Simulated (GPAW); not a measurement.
# Core-hole calculation of the Ga K edge in zinc-blende (GaAs)₁₋ₓ(GaP)ₓ at x = 0.5, part 2 of 2

Aim: the Ga K edge in zinc-blende (GaAs)₁₋ₓ(GaP)ₓ at x = 0.5, one member of a composition series.

GPAW 26.7.0; X-ray absorption from dipole matrix elements to empty bands, plane-wave PAW LDA.

So far. Step 3 (Ground state of the crystal): The mesh shows a gap of 0.90 eV. The excited electron is kept all the same, so that all members of the series, with or without a gap, are treated alike.

## Step 5: Spectrum with XCH, Ga atom 1

The holes are 7.9 Å apart. In GPAW the data set carries the hole's charge, so charge=0 means a charged cell and charge=-1 a neutral one. The excited electron is kept in the cell, where it fills the lowest empty states and screens the hole. After the field has converged, empty bands are computed with the density fixed and the dipole matrix elements are summed.

The absorber has 1 P at 2.36 Å and 3 As at 2.42 Å (tetrahedral).

The input, xas.py:

```python
import numpy as np
from ase import Atoms
from ase.parallel import parprint, paropen
from gpaw import GPAW, PW, FermiDirac, Mixer, MixerDif, setup_paths
from gpaw.test import gen
setup_paths.insert(0, '.')
gen('Ga', name='fch1s', xcname='LDA', corehole=(1, 0, 1), write_xml=True)
from gpaw.mpi import world
world.barrier()

atoms = Atoms('GaAsGaPGaAsGaPGaAsGaPGaAsGaP',
    cell=[[0, 5.552, 5.552],
     [5.552, 0, 5.552],
     [5.552, 5.552, 0]],
    scaled_positions=[[0.0040957, 0.0014875, 0.9929941],
     [0.1266606, 0.124875, 0.1242914],
     [0.9981615, 0.9973114, 0.505256],
     [0.1260998, 0.1232919, 0.6245622],
     [0.0027003, 0.5022111, 0.9943022],
     [0.1260185, 0.6241328, 0.1261623],
     [0.9984944, 0.4958948, 0.5075506],
     [0.124575, 0.6245233, 0.6256216],
     [0.5040008, 0.0015001, 0.9949765],
     [0.6267518, 0.1246796, 0.1261853],
     [0.4989075, 0.9975514, 0.5074773],
     [0.6254666, 0.1247807, 0.6262212],
     [0.5032689, 0.5019485, 0.9923261],
     [0.6253878, 0.6242791, 0.1253573],
     [0.49725, 0.497622, 0.5064053],
     [0.6255877, 0.6246963, 0.6239827]],
    pbc=True)
atoms.calc = calc = GPAW(legacy_gpaw=True, mode=PW(400, force_complex_dtype=True), xc='LDA', setups={0: 'fch1s'},
    kpts={'size': (3, 3, 3), 'gamma': True}, occupations=FermiDirac(0.04),
    charge=-1, mixer=Mixer(0.1, 5, 50), maxiter=150,
    convergence={'density': 0.0001, 'eigenstates': 1e-6}, txt='scf.txt')
energy = atoms.get_potential_energy() + calc.get_reference_energy()
ef = calc.get_fermi_level()
out = dict(energy=energy, fermi=ef, forces=atoms.get_forces().tolist())
parprint(f'all-electron energy {energy:.4f} eV, Fermi level {ef:.4f} eV')
ev = np.array([[calc.get_eigenvalues(k, s) for k in range(len(calc.get_ibz_k_points()))] for s in range(calc.get_number_of_spins())])
out['homo'], out['lumo'], out['counts'] = ev[ev < ef].max(), ev[ev > ef].min(), sorted(set((ev < ef).sum((0, 2)).tolist()))
out['filled'] = (ev[:, 0] < ef).sum(1).tolist()

from ase.units import Ha
from gpaw.xas import dipole_matrix_elements
nb = int(calc.get_number_of_electrons() / 2) + 175
top, nb = nb, nb + 8 + nb // 12
nscf = calc.fixed_density(kpts={'size': (4, 4, 4), 'gamma': True}, nbands=nb,
    convergence={'bands': top, 'eigenstates': 5e-3}, maxiter=60, txt='nscf.txt')
cell = atoms.cell.array
ops = [cell.T @ U.T @ np.linalg.inv(cell.T) for U in nscf.wfs.kd.symmetry.op_scc]
filled = [32]  # bands filled in the ground state, by spin
E = np.arange(-6, 30, 0.1)
fwhm = np.interp(E, [4, 25], [1.82, 3.5])
Y, X, zero, highest = 0, 0, 1e9, 1e9
for spin in range(nscf.get_number_of_spins()):
    wfs = nscf.wfs
    mine = wfs.bd.get_slice()  # this rank's bands
    A = dipole_matrix_elements(wfs.setups[0])
    eps = np.zeros((wfs.kd.nibzkpts, nb))
    d = np.zeros((3, A.shape[1], wfs.kd.nibzkpts, nb), complex)
    for kpt in wfs.kpt_u:
        if kpt.s == spin and 0 in kpt.P_ani:
            eps[kpt.k, mine] = kpt.eps_n * Ha
            d[:, :, kpt.k, mine] = (kpt.weight * wfs.nspins / 2) ** 0.5 * np.inner(A, kpt.P_ani[0])
    world.sum(eps)
    world.sum(d)
    T = np.einsum('amkn,bmkn->abkn', d, d.conj()).real
    T = sum(np.einsum('ai,ijkn,bj->abkn', R, T, R) for R in ops) / len(ops)
    empty = np.ones_like(eps, bool) & (np.arange(nb) >= filled[spin])
    zero, highest = min(zero, eps[empty].min()), min(highest, eps[:, top - 1].min())
    lines = [(eps, T, empty)] if spin == 0 else lines + [(eps, T, empty)]
for eps, T, empty in lines:
    f = np.einsum('aakn->akn', T).reshape(3, -1)
    x = eps.ravel() - zero
    w = np.interp(x, E, fwhm) / 2.35482
    g = np.exp(-0.5 * ((E[:, None] - x) / w) ** 2) / (w * (2 * np.pi) ** 0.5)
    Y = Y + (f * empty.ravel()) @ g.T
    X = X + (f * ~empty.ravel()) @ g.T
out.update(E=E.round(2).tolist(), xas=Y.tolist(), xes=X.tolist(), zero=zero, valid=highest - zero, nk=len(eps), nb=nb)
for i in range(0, len(E), 10):
    parprint(f'{E[i]:7.2f}', *(f'{v:10.3e}' for v in Y[:, i]))
import json
with paropen('out.json', 'w') as f:
    json.dump(out, f)
```

Run with:

```bash
> OMP_NUM_THREADS=1 mpirun -n 4 gpaw python xas.py
```

Numbers of over 12 decimals in the logs are rounded to 6 here.

Output:

```text
Input parameters:
  charge: -1
  convergence: {density: 0.0001,
                eigenstates: 1e-06}
  kpts: {gamma: True,
         size: (3, 3, 3)}
  maxiter: 150
  mixer: {backend: pulay,
          beta: 0.1,
          method: separate,
          nmaxold: 5,
          weight: 50}
  mode: {ecut: 400.0,
         force_complex_dtype: True,
         name: pw}
  occupations: {fixmagmom: False,
                name: fermi-dirac,
                width: 0.04}
  setups: {0: fch1s}

Initialize ...

[... PAW data sets ...]

Reference energy: -694844.940647  # eV

Spin-paired calculation

[... convergence settings ...]
Symmetries present (total): 1
  [... symmetry matrices ...]

27 k-points: 3 x 3 x 3 Monkhorst-Pack grid
14 k-points in the irreducible part of the Brillouin zone
       k-points in crystal coordinates                weights
   0:     0.00000000    0.00000000    0.00000000          1/27
   1:     0.00000000    0.00000000    0.33333333          2/27
   2:     0.00000000    0.33333333   -0.33333333          2/27
   3:     0.00000000    0.33333333    0.00000000          2/27
   4:     0.00000000    0.33333333    0.33333333          2/27
   5:     0.33333333   -0.33333333   -0.33333333          2/27
   6:     0.33333333   -0.33333333    0.00000000          2/27
   7:     0.33333333   -0.33333333    0.33333333          2/27
   8:     0.33333333    0.00000000   -0.33333333          2/27
   9:     0.33333333    0.00000000    0.00000000          2/27
          ...
  13:     0.33333333    0.33333333    0.33333333          2/27

Wave functions: Plane wave expansion
  Cutoff energy: 400.000 eV
  Number of coefficients (min, max): 6177, 6253
  Pulay-stress correction: 0.000000 eV/Ang^3 (de/decut=0.000000)
  Using FFTW library
  Wavefunction extrapolation:
    Improved wavefunction reuse through dual PAW basis

Occupation numbers: Fermi-Dirac:
  width: 0.0400  # eV

Eigensolver
   Davidson(niter=2)

Densities:
  Coarse grid: 40*40*40 grid
  Fine grid: 80*80*80 grid
  Total Charge: 0.000000

Density mixing:
  Method: separate
  Backend: pulay
  Linear mixing parameter: 0.1
  old densities: 5
  Width of damping distribution: 1.1
  Damping of long wavelength oscillations: 50

[... Hamiltonian set-up ...]
Number of atoms: 16
Number of atomic orbitals: 64
Number of bands in calculation: 43
Number of valence electrons: 65
Bands to converge: occupied

... initialized

Initializing position-dependent things.

Density initialized from atomic densities
Creating initial wave functions:
  43 bands from LCAO basis set

                             Ga

                      Ga

                           Ga
                        P    Ga
                As
                    Ga
                  P
                      Ga
         As            P   Ga
              As

                P
                    Ga
       As

Atomic positions and initial magnetic moments

Positions:
   0 Ga     5.521362    5.535843    0.030998    ( 0.0000,  0.0000,  0.0000)
   1 As     1.383372    1.393286    1.396526    ( 0.0000,  0.0000,  0.0000)
   2 Ga     8.342254    8.346974   11.078866    ( 0.0000,  0.0000,  0.0000)
   3 P      4.152086    4.167675    1.384623    ( 0.0000,  0.0000,  0.0000)
   4 Ga     8.308642    5.535358    2.803268    ( 0.0000,  0.0000,  0.0000)
   5 As     4.165638    1.400108    4.164840    ( 0.0000,  0.0000,  0.0000)
   6 Ga     5.571129    8.361562    8.296849    ( 0.0000,  0.0000,  0.0000)
[...]
13 As     4.161981    4.168137    6.938151    ( 0.0000,  0.0000,  0.0000)
  14 Ga     5.574360    5.572294    5.523529    ( 0.0000,  0.0000,  0.0000)
  15 P      6.932666    6.937615    6.941577    ( 0.0000,  0.0000,  0.0000)

Unit cell:
           periodic     x           y           z      points  spacing
  1. axis:    yes    0.000000    5.552000    5.552000    40     0.1603
  2. axis:    yes    5.552000    0.000000    5.552000    40     0.1603
  3. axis:    yes    5.552000    5.552000    0.000000    40     0.1603

  Lengths:   7.851714   7.851714   7.851714
  Angles:   60.000000  60.000000  60.000000

Effective grid spacing dv^(1/3) = 0.1749

iter:   1   -91.423016
iter:   2   -89.654379   -1.69  -0.81
iter:   3   -88.020280   -1.42  -0.88
iter:   4   -87.836747   -2.43  -1.13
iter:   5   -87.836989   -2.70  -1.38
iter:   6   -87.817920c  -2.69  -1.74
iter:   7   -87.792582   -3.49  -2.04
iter:   8   -87.792904c  -4.12  -2.41
iter:   9   -87.790101c  -4.11  -2.43
iter:  10   -87.789951c  -5.24  -2.89
iter:  11   -87.789884c  -5.79  -3.01
iter:  12   -87.789847c  -6.20c -3.29
iter:  13   -87.789840c  -6.46c -3.39
iter:  14   -87.789839c  -6.58c -3.50
iter:  15   -87.789841c  -6.67c -3.59
iter:  16   -87.789841c  -7.78c -3.72
iter:  17   -87.789844c  -6.72c -3.83
iter:  18   -87.789843c  -8.45c -4.50c

Converged after 18 iterations.

Dipole moment: (-22.406568, -23.036761, -26.330935) |e|*Ang

Energy contributions relative to reference atoms: (reference = -694844.940647)

Kinetic:       +224.481134
Potential:     -202.416287
External:        +0.000000
XC:            -109.923514
Entropy (-ST):   -0.008998
Local:           +0.073324
SIC:             +0.000000
--------------------------
Free energy:    -87.794342
Extrapolated:   -87.789843

Showing only first 2 kpts
 Kpt  Band  Eigenvalues  Occupancy
  0    30      4.67212    2.00000
  0    31      4.67297    2.00000
  0    32      4.94029    2.00000
  0    33      5.74232    1.98711

  1    30      4.30326    2.00000
  1    31      4.30486    2.00000
  1    32      5.71458    1.99354
[...]
Fermi level: 5.94385

No gap
No difference between direct/indirect transitions

Forces in eV/Ang:
  0 Ga   -0.13121   -0.13367    0.11874
  1 As    0.14815    0.14402    0.11521
  2 Ga    0.07780    0.08202   -0.25494
  3 P    -0.04769   -0.05834    0.06791
  4 Ga   -0.04697   -0.29561    0.03741
  5 As   -0.12658    0.13380   -0.13692
  6 Ga    0.26659    0.04827   -0.05571
[...]
13 As    0.02281    0.02518   -0.02001
 14 Ga    0.03619    0.04756   -0.02260
 15 P    -0.01190   -0.00316    0.00061
Scalar-relativistic atomic LDA calculation for Ga (Gallium, Z=31)
Core hole in 1s state (1s occupation: 1.0)
600 radial gridpoints.
|------------------------------------------------|
|------------------------------------------------|
[... the atom generator's iteration count ...]

Energy contributions:
-------------------------
Kinetic:    +1579.917338
XC:           -64.056343
Potential:  -3074.711888
-------------------------
Total:      -1558.850893

state      eigenvalue         ekin         rmax
-----------------------------------------------
1s^1.0 :  -388.741484   489.682052        0.032
2s^2.0 :   -49.583735    96.650470        0.179
2p^6.0 :   -44.241157    95.698510        0.142
3s^2.0 :    -6.342800    22.075605        0.550
3p^6.0 :    -4.562405    20.108727        0.544
3d^10.0:    -1.437339    15.083525        0.500
4s^2.0 :    -0.729245     2.681465        1.725
4p^1.0 :    -0.423197     1.741532        2.075
-----------------------------------------------
(units: Bohr and Hartree)

Generating PAW setup
Kinetic energy of the core from tauc = 1587.646789
Cutoffs:
rc(s)=2.200
rc(p)=2.200
rc(d)=2.200
rc(vbar)=1.980
rc(comp)=2.200
rc(nct)=2.200

Kinetic energy of the core states: 1572.812876
Charge: 1.0
Core electrons: 27.0
Valence electrons: 3.0
Pseudo-core charge: 1.215894
Shape function alpha=2.066
Pseudo-electron charge 4.660881
state    eigenvalue         norm
--------------------------------
4s(2) :    -0.729245     1.209524
*s    :     0.270755
4p(1) :    -0.423197     1.025939
*p    :     0.576803
*d    :     0.000000
--------------------------------

Diagonalizing with gridspacing h=0.050

state   all-electron     PAW
-------------------------------
4s:      -0.729245    -0.729478
4p:      -0.423197    -0.423398
*d:                   -0.111370
*f:                   -0.021469
-------------------------------
all-electron energy -694932.7305 eV, Fermi level 5.9438 eV
[...]
27.00  1.239e-07  1.240e-07  1.242e-07
  28.00  1.323e-07  1.325e-07  1.327e-07
  29.00  1.342e-07  1.342e-07  1.345e-07
```

Run time: 5 min. Hardware: 4 MPI ranks of Arm Neoverse V2, shared host; peak memory 0.69 GiB.

The Ga K spectrum, Ga atom 1, excited-electron core hole (neutral cell) (energy from the bottom of the conduction band, which holds the excited electron; intensity scaled to a mean of 1 over the first 20 eV):

| E (eV) | intensity |
| --- | --- |
| -2.00 | 0.00 |
| -1.25 | 0.00 |
| -0.50 | 0.04 |
| 0.25 | 0.18 |
| 1.00 | 0.48 |
| 1.75 | 0.84 |
| 2.50 | 1.16 |
| 3.25 | 1.50 |
| 4.00 | 1.78 |
| 4.75 | 1.67 |
| 5.50 | 1.33 |
| 6.25 | 1.07 |
| 7.00 | 1.00 |
| 7.75 | 1.00 |
| 8.50 | 0.94 |
| 9.25 | 0.89 |
| 10.00 | 0.94 |
| 10.75 | 1.05 |
| 11.50 | 1.18 |
| 12.25 | 1.22 |
| 13.00 | 1.17 |
| 13.75 | 1.05 |
| 14.50 | 0.92 |
| 15.25 | 0.80 |
| 16.00 | 0.72 |
| 16.75 | 0.71 |
| 17.50 | 0.73 |
| 18.25 | 0.77 |
| 19.00 | 0.78 |
| 19.75 | 0.78 |
| 20.50 | 0.77 |
| 21.25 | 0.76 |
| 22.00 | 0.75 |
| 22.75 | 0.74 |
| 23.50 | 0.72 |
| 24.25 | 0.71 |
| 25.00 | 0.71 |
| 25.75 | 0.73 |
| 26.50 | 0.76 |

Main maxima below 26 eV (height): 4.2 eV (1.79), 12.2 eV (1.22) and 19.2 eV (0.78). A K edge sees empty p states on the absorber.

The energy difference (zero at 10381 eV) isn't read as a photon energy: for so heavy an absorber the terms left out (the hole's spin, the functional's error) amount to tens of eV or more.

## Step 6: What came out

| Item | Value |
| --- | --- |
| absorber and edge | Ga K, atom 1 of the ground-state input (counted from 1) |
| surroundings | 1 P at 2.36 Å and 3 As at 2.42 Å (tetrahedral) |
| highest intensity below 24 eV | 4.2 eV above the zero, height 1.79 |

In words: The Ga K edge of atom 1, with 1 P at 2.36 Å and 3 As at 2.42 Å (tetrahedral), has its highest intensity of the first 24 eV at 4.2 eV above the zero, 1.8 times the mean level of the first 20 eV (Gaussian full width 1.82 eV up to 4 eV, rising linearly to 3.5 eV at 25 eV). The script folds with a Gaussian, whereas the core hole's own line is a Lorentzian, so the onset is too steep and the first peak too high. Lifetime broadening is put in by hand, and intensities beyond about 20 eV depend on it and on the partial waves; weight that the partial waves miss at high energy is lost.

[Banner, clock and machine lines of the logs are left out without a mark of their own.]

[Logs are printed without paths, hosts, clocks, repeated set-up lines and the standing remarks that a program may print on its own settings, such as how far it seeks lower states.]

[Hosts, paths, dates, database ids (printed as entryN), source tags and the programs' standing remarks are cut or masked in the printed files.]

[Lists of maxima count a maximum above −3 eV only where it reaches 4 % of the highest in the window and stands out from its surroundings by 2 % of it (1.5 % where it reaches 55 %); shoulders and weaker maxima are passed over, and of the rest the first, up to two pre-edge ones and the few strongest are named.]
